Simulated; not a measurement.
# SnS2 monolayer (1T): modes against uniaxial strain along a, the zigzag direction, with the width clamped, part 2 of 3

Aim: how do the optical modes of SnS2 monolayer (1T) shift and split under this strain?

DFT PBE, scalar-relativistic, plane waves, PAW; PAW set soft_1.

So far. Step 4 (Tight relaxation): The largest force component left is 0.13 meV/Å, within the tolerances set.

### Step 5. Zone-centre response at rest

The force constants come from the linear response of the density to a displacement.

The modes at rest are the reference of the series.

The input, input.yaml:

```yaml
crystal:
  lattice:
    - [3.7014757281, 0.0, 0.0]
    - [-1.8507378641, 3.205572012, 0.0]
    - [0.0, 0.0, 29.504]
  atoms:
    - { symbol: Sn, position: [0.0, 0.0, 0.3389370933] }
    - { symbol: S, position: [0.3333333333, 0.6666666667, 0.3890449695] }
    - { symbol: S, position: [0.6666666667, 0.3333333333, 0.288829217] }
  periodic: [true, true, false]
kpoints:
  mp_grid: { grid: [9, 9, 1] }
hamiltonian:
  xc: pbe
  pseudopotentials: { kind: paw, paw: { folder: soft_1 } }
scf:
  occupations: { method: fixed }
output:
  eigenvalues: true
phonons:
  method: dfpt
```

Launch:

```console
> dft run input.yaml --threads 4 --pin off --max-ram 16384MiB --backend cpu --events-out ev --progress --plain --runs-dir out
```

Numbers of over 12 decimals in the logs are rounded to 6 here.

The log of the run:

```text
Warning: crystal.symmetry: narrowed to the stabiliser of the run's FFT grids — unitary ops 12 → 6. A phonons.method: dfpt run fills in the rows of the dynamical matrix that it does not solve by its symmetry operations, which is exact only for operations that map its FFT grids onto themselves: filled in by any other, the frequencies could depend on the order in which like atoms are typed, or, by more than the grids' own error, on where the crystal sits among the grids' points. Excluded: 6 operations. The run can therefore solve more perturbations, solve them on more k-points, or both, and cost more. [rest of the remark cut]
[...]
Crystal: 3 atoms, lattice volume = 350.075 Å³
Basis set: ecut = 420 eV, 6831 PW (Γ), exchange–correlation on 50×50×400 points (8 copies of the dense FFT grid, shifted against one another)
Bands: 17, of which v1, the nominal top of the filled ones, is band 13 counted from 1 (12 counted from 0)
Symmetry: 12 space group operations
k-points: 25 of 81 (irreducible under 2 space group operations, time reversal used)
[...]
SCF iter   1: F=—  HF=-7830.082493 eV  |F-HF|=—  |Δ(HF+E_count)|=         —  Δρ=1.79e-2  dr2=1.81e0  ethr=3.10e-3  ⟨swp⟩=8.0  Hψ=2717  notcnv=0  defer=44
[...]
SCF iter  10: F=-7829.555467 eV  HF=-7829.555467 eV  |F-HF|=7.55e-11  |Δ(HF+E_count)|=  2.71e-10  Δρ=9.86e-8  dr2=2.88e-11  ethr=1.00e-12  ⟨swp⟩=25.1  Hψ=5573  notcnv=0
SCF 1 converged in 10 iterations: F = -7829.555467 eV  dr2 = 2.88e-11
[...]
DFPT response loops at Γ: preconditioner auto → none (the input reference at scf.mixing.eps_inf says where Resta's filter doesn't serve); β = 0.50; Broyden in place of MSR1
SCF converged after 10 iterations
Free energy (F): -7829.555467 eV
[...]
Internal energy: -7829.555467 eV  (E = F + TS)
E sigma→0 (E₀):  -7829.555467 eV
Fermi energy:    -6.836083 eV
[...]
--- Band table (eV; the first three rows and the last of 25) ---
  k-point 0: bands = [... 9 lower, -7.2983, -7.2983, -6.9301, -6.9301, -4.5153, -3.0338, -1.4261, -1.4261]
  k-point 1: bands = [... 9 lower, -7.6514, -7.5091, -7.4052, -6.8361, -4.0827, -2.4467, -1.5491, -1.1417]
  k-point 2: bands = [... 9 lower, -8.2689, -8.2175, -7.3813, -6.8610, -4.1419, -2.0155, -0.7622, -0.5818]
  k-point 24: bands = [... 9 lower, -9.7327, -8.6793, -7.7747, -7.0495, -4.1173, -1.1441, -0.4795, -0.1175]
--- Phonons (Γ-DFPT): 6 representative perturbations + reference, on 25 of 81 k-points (Σ response iterations 30) ---
  ASR residual: 2.035e-4 → 0.000e0 eV/Å²; symmetrization residual: 1.378e-5 eV/Å²
  The last average, over the group as it would stand without the narrowing to the FFT grids, took up to 1.251e-6 eV/Å² of the zone centre's force constants
  ASR residual per site (eV/Å²): 2.04e-4 1.25e-4 1.24e-4
  Γ frequencies (cm⁻¹): 0.00 0.00 0.00 187.20 187.20 193.95 193.95 294.95 343.07
  non-analytic LO–TO correction: not included (Born effective charges unavailable; polar crystals: no LO–TO splitting at Γ)
```

Elapsed: 28 s, on 4 threads of Arm Neoverse V2, shared host; peak memory 0.97 GiB.

This step gave:

```yaml
sum_rule_residual_before_enforcement: 2.04e-4 eV/Å²
point_group: -3m
highest_optical_mode_at_the_zone_centre_no_lo_to_term: 343.1 cm⁻¹
lowest_optical_zone_centre_mode: 187.2 cm⁻¹
```

Without the LO-TO term. Patterns of degenerate modes are one choice out of their space. Modes at Γ, with each element's share of the kinetic energy:

| mode | frequency (cm⁻¹) | symmetry | Sn % | S % |
| --- | --- | --- | --- | --- |
| 1 | 0.0 | acoustic | 65 | 35 |
| 2 | 0.0 | acoustic | 65 | 35 |
| 3 | 0.0 | acoustic | 65 | 35 |
| 4 | 187.2 | Eg | 0 | 100 |
| 5 | 187.2 | Eg | 0 | 100 |
| 6 | 193.9 | Eu | 35 | 65 |
| 7 | 193.9 | Eu | 35 | 65 |
| 8 | 294.9 | A1g | 0 | 100 |
| 9 | 343.1 | A2u | 35 | 65 |

Displacements in mode 4 (187.2 cm⁻¹), the largest set to 1:
```
Sn1  0.00  0.00  0.00
S2   0.00 -1.00  0.00
S3   0.00  1.00  0.00
```

Displacements in mode 6 (193.9 cm⁻¹), the largest set to 1:
```
Sn1  0.00  0.54  0.00
S2   0.00 -1.00  0.00
S3   0.00 -1.00  0.00
```

Before it was imposed, the acoustic sum rule was missed by 2.0e-4 eV/Å². Small misses are needed for a sound result but don't prove that mesh and cutoff are converged. The lowest optical mode is real, 187 cm⁻¹.

### Step 6. A member of the series: uniaxial strain of +5 % along a, the zigzag direction, with the width clamped

The cell takes a uniaxial strain of +5 % along a, the zigzag direction, with the width clamped. The cell is held, and the atoms relax in it.

input.yaml, the sections that differ from step 5:

```yaml
crystal:
  lattice:
    - [3.8865495146, 0.0, 0.0]
    - [-1.9432747573, 3.205572012, 0.0]
    - [0.0, 0.0, 29.504]
  atoms:
    - { symbol: Sn, position: [0.0, 0.0, 0.3389370933] }
    - { symbol: S, position: [0.3328466091, 0.6656932183, 0.3881843761] }
    - { symbol: S, position: [0.6671533909, 0.3343067817, 0.2896898105] }
  periodic: [true, true, false]
output:
  forces: true
  stress: true
  eigenvalues: true
relax:
  adjacent_minimum: "off"
  f_tol: 0.001
  max_steps: 60
# kpoints, hamiltonian, scf: as in step 5
# phonons: removed
```

The log of the run:

```text
[...]
--- Relaxed structure (4 steps of the walk, 3 accepted, 0 SCFs on fresh bases) ---
  F+E_penalty+E_count = -7829.49960249 eV   max|allowed force component| = 1.785e-4 eV/Å
  cell:  # Å, volume = 367.5790 Å³
    - [3.8865495146, 0.0, 0.0]
    - [-1.9432747573, 3.205572012, 0.0]
    - [0.0, 0.0, 29.504]
  atoms:
    - { symbol: Sn, position: [0.0, 0.0, 0.3389370933] }
    - { symbol: S, position: [0.332541, 0.665083, 0.387970] }
    - { symbol: S, position: [0.667459, 0.334917, 0.289904] }
[key lines of the parts left out:]
SCF converged after 5 iterations
Free energy (F): -7829.499602 eV
Fermi energy:    -6.930897 eV
P = ½ c Tr σ = -1.8026 N/m
```

The job ended after 9 s (4 threads; peak memory 0.65 GiB; 34 s of CPU time).

The steps of the relaxation:

```csv
step,energy less that of the first step (eV),largest force component (eV/Å)
1,0.0000,0.0586
2,0.0004,0.0872
3,-0.0004,0.0046
4,-0.0004,0.0002
```

Relaxation step 2 was tried and not accepted.

The run keeps the 4 symmetry operations that it works with, so distortions that break them were not tested.

Final coordinates:

```
Sn S
1.0
     3.88655    0.00000    0.00000
    -1.94327    3.20557    0.00000
     0.00000    0.00000   29.50400
Sn S
1 2
Direct
  0.00000 0.00000 0.33894
  0.33254 0.66508 0.38797
  0.66746 0.33492 0.28990
```

This step gave:

| Quantity | Value |
| --- | --- |
| gap on the k-mesh | 1.444 eV |
| area per atom | 4.153 Å² |

The largest force component left is 0.18 meV/Å.

### Step 7. Modes of this member: uniaxial strain of +5 % along a, the zigzag direction, with the width clamped

The zone-centre modes follow for uniaxial strain of +5 % along a, the zigzag direction, with the width clamped.

input.yaml, the sections that differ from step 6:

```yaml
crystal:
  lattice:
    - [3.8865495146, 0.0, 0.0]
    - [-1.9432747573, 3.205572012, 0.0]
    - [0.0, 0.0, 29.504]
  atoms:
    - { symbol: Sn, position: [0.0, 0.0, 0.3389370933] }
    - { symbol: S, position: [0.3325414532, 0.6650829064, 0.3879704662] }
    - { symbol: S, position: [0.6674585468, 0.3349170936, 0.2899037204] }
  periodic: [true, true, false]
output:
  eigenvalues: true
phonons:
  method: dfpt
# kpoints, hamiltonian, scf: as in step 6
# relax: removed
```

The log of the run:

```text
[...]
Crystal: 3 atoms, lattice volume = 367.579 Å³
Basis set: ecut = 420 eV, 7219 PW (Γ), exchange–correlation on 54×54×400 points (8 copies of the dense FFT grid, shifted against one another)
Bands: 17, of which v1, the nominal top of the filled ones, is band 13 counted from 1 (12 counted from 0)
Symmetry: 4 space group operations
k-points: 25 of 81 (irreducible under 2 space group operations, time reversal used)
[...]
SCF iter   1: F=—  HF=-7830.051654 eV  |F-HF|=—  |Δ(HF+E_count)|=         —  Δρ=1.76e-2  dr2=1.91e0  ethr=3.10e-3  ⟨swp⟩=7.5  Hψ=2638  notcnv=0  defer=46
[...]
SCF iter  12: F=-7829.499602 eV  HF=-7829.499602 eV  |F-HF|=7.28e-12  |Δ(HF+E_count)|=  9.00e-11  Δρ=2.87e-8  dr2=1.14e-11  ethr=1.00e-12  ⟨swp⟩=9.6  Hψ=2627  notcnv=0
SCF 1 converged in 12 iterations: F = -7829.499602 eV  dr2 = 1.14e-11
[...]
SCF converged after 12 iterations
Free energy (F): -7829.499602 eV
[...]
Internal energy: -7829.499602 eV  (E = F + TS)
E sigma→0 (E₀):  -7829.499602 eV
Fermi energy:    -6.930886 eV
[...]
--- Band table (eV; the first three rows and the last of 25) ---
  k-point 0: bands = [... 9 lower, -7.5271, -7.2453, -7.2187, -7.0494, -4.9169, -3.4180, -1.9667, -1.3886]
  k-point 1: bands = [... 9 lower, -7.9360, -7.5726, -7.2878, -7.0835, -4.4727, -2.9582, -1.6560, -1.4599]
  k-point 2: bands = [... 9 lower, -8.5427, -8.2281, -7.2748, -7.0979, -4.4880, -2.4712, -1.0261, -0.7184]
  k-point 24: bands = [... 9 lower, -9.6074, -8.7547, -7.7227, -6.9672, -4.1539, -1.0484, -0.4362, -0.2635]
[...]
ASR residual: 3.898e-5 → 0.000e0 eV/Å²; symmetrization residual: 4.669e-6 eV/Å²
[...]
ASR residual per site (eV/Å²): 3.90e-5 3.72e-5 3.63e-5
  Γ frequencies (cm⁻¹): 0.00 0.00 0.00 162.75 181.20 189.63 197.54 280.08 327.65
[...]
```

Wall time 37 s (4 threads); peak memory 1 GiB.

Numbers from this step:

```
sum-rule residual before enforcement                    : 3.90e-5 eV/Å²
point group                                             : 2/m
highest optical mode at the zone centre (no LO-TO term) : 327.6 cm⁻¹
lowest optical zone-centre mode                         : 162.8 cm⁻¹
```

Without the LO-TO term. Patterns of degenerate modes are one choice out of their space. Modes at Γ, with each element's share of the kinetic energy:

```
mode  frequency (cm⁻¹)  symmetry  Sn %  S %
   1               0.0  acoustic    65   35
   2               0.0  acoustic    65   35
   3               0.0  acoustic    65   35
   4             162.8        Au    35   65
   5             181.2        Bg     0  100
   6             189.6        Ag     0  100
   7             197.5        Bu    35   65
   8             280.1        Ag     0  100
   9             327.6        Bu    35   65
```

The lowest optical mode is real, 163 cm⁻¹, and the highest lies at 327.6 cm⁻¹.

For the highest optical mode at the zone centre (no LO-TO term), step 5 gave 343 cm⁻¹; this run, with strain 5 %, gives 328 cm⁻¹ (-4 %).

### Step 8. A member of the series: uniaxial strain of -3 % along a, the zigzag direction, with the width clamped

The cell takes a uniaxial strain of -3 % along a, the zigzag direction, with the width clamped. The cell is held, and the atoms relax in it.

input.yaml, the sections that differ from step 7:

```yaml
crystal:
  lattice:
    - [3.5904314562, 0.0, 0.0]
    - [-1.7952157281, 3.205572012, 0.0]
    - [0.0, 0.0, 29.504]
  atoms:
    - { symbol: Sn, position: [0.0, 0.0, 0.3389370933] }
    - { symbol: S, position: [0.3330308173, 0.6660616346, 0.3894780316] }
    - { symbol: S, position: [0.6669691827, 0.3339383654, 0.288396155] }
  periodic: [true, true, false]
output:
  forces: true
  stress: true
  eigenvalues: true
relax:
  adjacent_minimum: "off"
  f_tol: 0.001
  max_steps: 60
# kpoints, hamiltonian, scf: as in step 7
# phonons: removed
```

The log of the run:

```text
[...]
Crystal: 3 atoms, lattice volume = 339.573 Å³
Basis set: ecut = 420 eV, 6557 PW (Γ), exchange–correlation on 48×50×400 points (8 copies of the dense FFT grid, shifted against one another)
Bands: 17, of which v1, the nominal top of the filled ones, is band 13 counted from 1 (12 counted from 0)
Symmetry: 4 space group operations
[...]
--- Relaxed structure (5 steps of the walk, 4 accepted, 0 SCFs on fresh bases) ---
  F+E_penalty+E_count = -7829.53046709 eV   max|allowed force component| = 3.630e-5 eV/Å
  cell:  # Å, volume = 339.5729 Å³
    - [3.5904314562, 0.0, 0.0]
    - [-1.7952157281, 3.205572012, 0.0]
    - [0.0, 0.0, 29.504]
  atoms:
    - { symbol: Sn, position: [0, 0, 0.338937] }
    - { symbol: S, position: [0.332727, 0.665454, 0.389695] }
    - { symbol: S, position: [0.667273, 0.334546, 0.288180] }
[key lines of the parts left out:]
SCF converged after 5 iterations
Free energy (F): -7829.530467 eV
Fermi energy:    -6.628842 eV
P = ½ c Tr σ = 1.4286 N/m
```

It took 10 s on 4 threads; peak memory 0.61 GiB; 38 s of CPU time.

Relaxation path:

```csv
step,energy less that of the first step (eV),largest force component (eV/Å)
1,0.0000,0.0702
2,0.0002,0.0833
3,-0.0005,0.0039
4,-0.0005,0.0017
5,-0.0005,0.0000
```

Relaxation step 2 was tried and not accepted.

The run keeps the 4 symmetry operations that it works with, so distortions that break them were not tested.

The relaxed structure:

```
Sn S
1.0
     3.59043    0.00000    0.00000
    -1.79522    3.20557    0.00000
     0.00000    0.00000   29.50400
Sn S
1 2
Cartesian
  0.0000 0.0000 10.0000
  0.0000 2.1332 11.4976
  1.7952 1.0724 8.5024
```

Numbers from this step:

```yaml
area_per_atom: 3.836 Å²
```

The largest force component left is 0.036 meV/Å.

[end of part 2 of 3]

[Logs are printed without paths, hosts, clocks, repeated set-up lines and the standing remarks that a program may print on its own settings, such as how far it seeks lower states.]

[Hosts, paths, dates, database ids (printed as entryN), source tags and the programs' standing remarks are cut or masked in the printed files.]
